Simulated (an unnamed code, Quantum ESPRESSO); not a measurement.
# Mode couplings of AlCo in the L11 ordering in a second program, part 3 of 3

Each step names its level of theory.

So far. Step 2 (Relaxing tightly for phonons): The largest force is now zero by symmetry and the largest stress component 0.0010 GPa. Step 3 (Ground state with pw.x): With these potentials, mesh and smearing the cell is at -0.23 GPa. The relaxed cell has a = 2.642, c = 11.394 Å (conventional setting).

The structure was built from a prototype and need not be the compound's stable phase.

**4. Second program, linear response: cold smearing of 0.2 eV (continued)**

Level of this step: DFT LDA, scalar-relativistic, plane waves, GBRV ultrasoft pseudopotentials (Quantum ESPRESSO).

As ph.x prints them, no sum rule imposed; at the zone centre the sum is no linewidth. Double-delta sums:

| q1 | q2 | q3 | star | mode | omega (meV) | lambda_q, sigma 0.1 eV | lambda_q, sigma 0.2 eV | lambda_q, sigma 0.3 eV | lambda_q, sigma 0.4 eV | half width at sigma 0.2 (meV) |
| --- | --- | --- | --- | --- | --- | --- | --- | --- | --- | --- |
| 0 | 0 | 0 | 1 | 1 | -0.8566 | 0 | 0 | 0 | 0 | 4.14e-5 |
| 0 | 0 | 0 | 1 | 2 | -0.8566 | 0 | 0 | 0 | 0 | 4.14e-5 |
| 0 | 0 | 0 | 1 | 3 | 0.04879 | 0 | 0 | 0 | 0 | 4.14e-5 |
| 0 | 0 | 0 | 1 | 4 | 26.97 | 6.00e-4 | 6.00e-4 | 0.001 | 0.002 | 0.001447 |
| 0 | 0 | 0 | 1 | 5 | 26.97 | 6.00e-4 | 6.00e-4 | 0.001 | 0.002 | 0.001447 |
| 0 | 0 | 0 | 1 | 6 | 48.54 | 0 | 1.00e-4 | 7.00e-4 | 0.0014 | 5.79e-4 |
| 0 | 0 | -0.5 | 3 | 1 | 20.13 | 0.0441 | 0.0773 | 0.083 | 0.0792 | 0.1035 |
| 0 | 0 | -0.5 | 3 | 2 | 21.91 | 0.1776 | 0.1421 | 0.149 | 0.1632 | 0.2253 |
| 0 | 0 | -0.5 | 3 | 3 | 27.53 | 0.0275 | 0.0345 | 0.0399 | 0.048 | 0.08635 |
| 0 | 0 | -0.5 | 3 | 4 | 35.49 | 0.0015 | 0.0021 | 0.0022 | 0.0023 | 0.008809 |
| 0 | 0 | -0.5 | 3 | 5 | 39.71 | 0.0025 | 0.0038 | 0.0045 | 0.0053 | 0.01973 |
| 0 | 0 | -0.5 | 3 | 6 | 53.49 | 0.0158 | 0.0262 | 0.0296 | 0.0317 | 0.2473 |
| 0 | -0.5 | -0.5 | 3 | 1 | -5.623 | -1.895 | -1.733 | -1.96 | -2.249 | 0.181 |
| 0 | -0.5 | -0.5 | 3 | 2 | 16.49 | 0.0188 | 0.0681 | 0.099 | 0.1084 | 0.06113 |
| 0 | -0.5 | -0.5 | 3 | 3 | 26.52 | 0.0446 | 0.0401 | 0.0459 | 0.0528 | 0.09322 |
| 0 | -0.5 | -0.5 | 3 | 4 | 36.47 | 0.0043 | 0.0047 | 0.0051 | 0.0054 | 0.02076 |
| 0 | -0.5 | -0.5 | 3 | 5 | 43.32 | 0.0124 | 0.0092 | 0.0082 | 0.0087 | 0.05674 |
| 0 | -0.5 | -0.5 | 3 | 6 | 54.55 | 0.0014 | 0.0023 | 0.0025 | 0.0029 | 0.02221 |
| -0.5 | -0.5 | -0.5 | 1 | 1 | 10.15 | 0.1179 | 0.2698 | 0.2815 | 0.2633 | 0.09181 |
| -0.5 | -0.5 | -0.5 | 1 | 2 | 10.15 | 0.1179 | 0.2698 | 0.2815 | 0.2633 | 0.09181 |
| -0.5 | -0.5 | -0.5 | 1 | 3 | 23.26 | 0.0092 | 0.0097 | 0.0086 | 0.008 | 0.01729 |
| -0.5 | -0.5 | -0.5 | 1 | 4 | 23.26 | 0.0092 | 0.0097 | 0.0086 | 0.008 | 0.01729 |
| -0.5 | -0.5 | -0.5 | 1 | 5 | 29.5 | 0.0101 | 0.0334 | 0.0357 | 0.0313 | 0.09603 |
| -0.5 | -0.5 | -0.5 | 1 | 6 | 43.48 | 0.1482 | 0.0781 | 0.054 | 0.0466 | 0.4878 |

**5. Coupling and resistivity: cold smearing of 0.2 eV**

A first run on coarse meshes.

This step: DFT LDA, scalar-relativistic, plane waves, PAW (unnamed code).

The input, input.yaml:

```yaml
crystal:
  lattice:
    - [3.4383392947, 1.5699808947, 1.5699808947]
    - [1.5699808947, 3.4383392947, 1.5699808947]
    - [1.5699808947, 1.5699808947, 3.4383392947]
  atoms:
    - { symbol: Al, position: [0.0, 0.0, 0.0] }
    - { symbol: Co, position: [0.5, 0.5, 0.5] }
kpoints:
  mp_grid: { grid: [8, 8, 8] }
hamiltonian:
  xc: lda
scf:
  occupations: { method: cold, width: 0.2 }
output:
  eigenvalues: true
phonons:
  method: dfpt
  qmesh: [2, 2, 2]
  temperatures: { t_max: 1000, t_step: 50 }
  qpath:
    path:
      - [[0.0, 0.0, 0.0], [0.5, 0.5, 0.5], [0.80644452, 0.19355548, 0.5]]
      - [[0.5, -0.19355548, 0.19355548], [0.5, 0.0, 0.0], [0.0, 0.0, 0.0], [0.34677774, -0.34677774, 0.0]]
      - [[0.65322226, 0.0, 0.34677774], [0.5, 0.0, 0.5], [0.0, 0.0, 0.0]]
    npoints: 10
  electrical_resistivity:
    mesh: [12, 12, 12]
    temperatures: [20.0, 50.0, 77.0, 100.0, 150.0, 200.0, 300.0, 400.0, 600.0, 800.0]
  electron_occupations: "off"
```

Launch:

```bash
$ dft run input.yaml --threads 4 --pin off --max-ram 8192MiB --backend cpu --events-out ev --progress --plain --runs-dir out
```

What it wrote:

```text
[the first part of the log is left out]
  E_hartree    = 1669.603168
  E_xc         = -199.248736
  E_vxc        = -236.812676  (∫ρ·V_xc dr)
  E_paw        = -1898.057302  (= ΣΔE_a)
  E_vpaw       = -497.197117  (= ΣTr[D̂ρ^β])
  E_aug_tail   = 0.000019  (compensation charges beyond the density's cutoff)
  E_ewald      = -2260.539719
  E_core_change = 0.473967  (= ΣΔE_core)
  E_smearing   = -0.006149  (= −TS)
  E_closure    = -0.000000  (closes the sum)
  Σ components = -5576.198779   (vs F -5576.198779, Δ=0.00e0)
--- Band table (eV; the first three rows and the last of 65) ---
  k-point 0: bands = ["-79.6442", "-43.3523", "-43.3523", "-43.2217", "2.9976", "10.5945", "12.5941", "12.6947", "12.6947", "13.6185", "13.6185", "17.8408", "29.1916", "29.1916"]
  k-point 1: bands = ["-79.6416", "-43.3728", "-43.3573", "-43.2190", "3.4625", "10.8208", "12.0803", "12.5452", "12.9021", "13.5500", "14.3778", "18.1008", "24.9279", "27.4532"]
  k-point 2: bands = ["-79.6354", "-43.4223", "-43.3696", "-43.2125", "4.8165", "11.0161", "11.8861", "12.2332", "13.3424", "13.4843", "15.4221", "18.7029", "20.7546", "26.0749"]
  k-point 64: bands = ["-79.6442", "-43.3523", "-43.3523", "-43.2232", "4.7985", "6.7853", "12.1717", "12.6949", "12.6949", "13.7000", "13.7000", "24.1247", "27.9948", "27.9948"]
--- Phonons (Γ-DFPT): 2 representative perturbations + reference (Σ response iterations 9) ---
  ASR residual: 5.463e-5 → 0.000e0 eV/Å²; symmetrization residual: 1.481e-7 eV/Å²
  ASR residual per site (eV/Å²): 5.11e-6 5.46e-5
  Γ frequencies (cm⁻¹): 0.00 0.00 0.00 216.42 216.42 386.41
--- Phonons (arbitrary-q DFPT): 4 irreducible q on the 2×2×2 mesh ---
  q = [0.0000, 0.0000, 0.0000] (star 1, of the zone-centre solve; hermiticity 5.37e-8, symmetrization 1.18e-12): -0.00 0.00 0.00 216.42 216.42 386.41
  q = [0.0000, 0.0000, -0.5000] (star 3, 4 solved perturbations in 820 linear systems a pass and spin channel, the states on 260 of 512 k-point pairs; hermiticity 4.98e-9, symmetrization 3.73e-13): 162.28 167.40 214.77 286.15 316.47 432.67
  q = [0.0000, -0.5000, -0.5000] (star 3, 4 solved perturbations in 820 linear systems a pass and spin channel, the states on 260 of 512 k-point pairs; hermiticity 2.69e-8, symmetrization 8.19e-14): -79.89 129.55 207.58 293.52 344.10 438.71
  q = [-0.5000, -0.5000, -0.5000] (star 1, 2 solved perturbations on 150 of 512 k-point pairs; hermiticity 5.81e-13, symmetrization 4.17e-13): 83.89 83.89 185.75 185.75 236.90 343.41
  sum rule: each row above includes the acoustic sum rule's correction from the zone centre's row sums; it moved no ω² by more than (0.58 cm⁻¹)²
  mesh force constants: q→R imaginary residual 2.32e-17; ASR residual 5.463e-5 → 0.000e0 eV/Å²; symmetrization residual 3.553e-15 eV/Å²
  interpolated dispersion: 73 rows × 6 modes
  density of states and harmonic sums: on the 28×28×28 q-mesh, interpolated from the force constants of a 2×2×2 supercell (no non-analytic term)
  largest difference from the sums on the solved wave vectors: F 1.37e-1 eV, S 1.94e-4 and C_V 5.78e-5 eV/K
  zero-point energy: 0.087375 eV/cell   skipped modes (ω ≤ 0): 168, of them read as no rigid motion or as one in doubt: 165 (7.913e-2 modes/cell left out, lowest -79.89 cm⁻¹)   left out of the sums: 1.32e-2 of the cell's modes: C_V's classical limit lies that fraction below 3 k_B per atom; for a crystal, a wire or a layer, F and S can be off by more, and a phonons.interpolated_qmesh denser along its periods is the remedy for the sampling
Error: electrical resistivity: the mode of lowest frequency at the wavevector [0.0000, -0.5000, -0.5000] is imaginary, -79.89 cm⁻¹ (written negative): the force constants describe an unstable lattice; relax the structure, enlarge phonons.supercell (under dfpt, kpoints.mp_grid), or, with a block electrical_resistivity or superconductivity, name a file of force constants under which the crystal is stable (phonons.electron_phonon_force_constants)
The harmonic force constants that this run solved are whole in <dir>
```

The job ended after 31 s (4 threads of Arm Neoverse V2, shared host; peak memory 0.58 GiB).

The run ended with an error.

The program's message: “electrical resistivity: the mode of lowest frequency at the wavevector [0.0000, -0.5000, -0.5000] is imaginary, -79.89 cm⁻¹ (written negative): the force constants describe an unstable lattice; relax …”

The run stops because a mode is imaginary on the scattering mesh, where no scattering rate is defined; denser k meshes, other smearings and, between solved wavevectors, finer q meshes show whether the instability is real.

**6. Outcome**

```json
{"phonon run of the rows without a label of their own": "LDA, q 2×2×2, k 10×10×10"}
```

In words: In the run with cold smearing of 0.2 eV: a mode at q = (0, -0.5, -0.5) is imaginary, 45.4i cm⁻¹, so the lattice is unstable on these meshes and at this level, and no λ is read from its Gaussian sums. The phonon runs are not spin-polarised. The structure was built by hand as an ordered model, and its stability against other phases was not tested.

[Logs are printed without paths, hosts, clocks, repeated set-up lines and the standing remarks that a program may print on its own settings, such as how far it seeks lower states.]

[Hosts, paths, dates, database ids (printed as entryN), source tags and the programs' standing remarks are cut or masked in the printed files.]

[This study's Quantum ESPRESSO runs used version 7.5.]
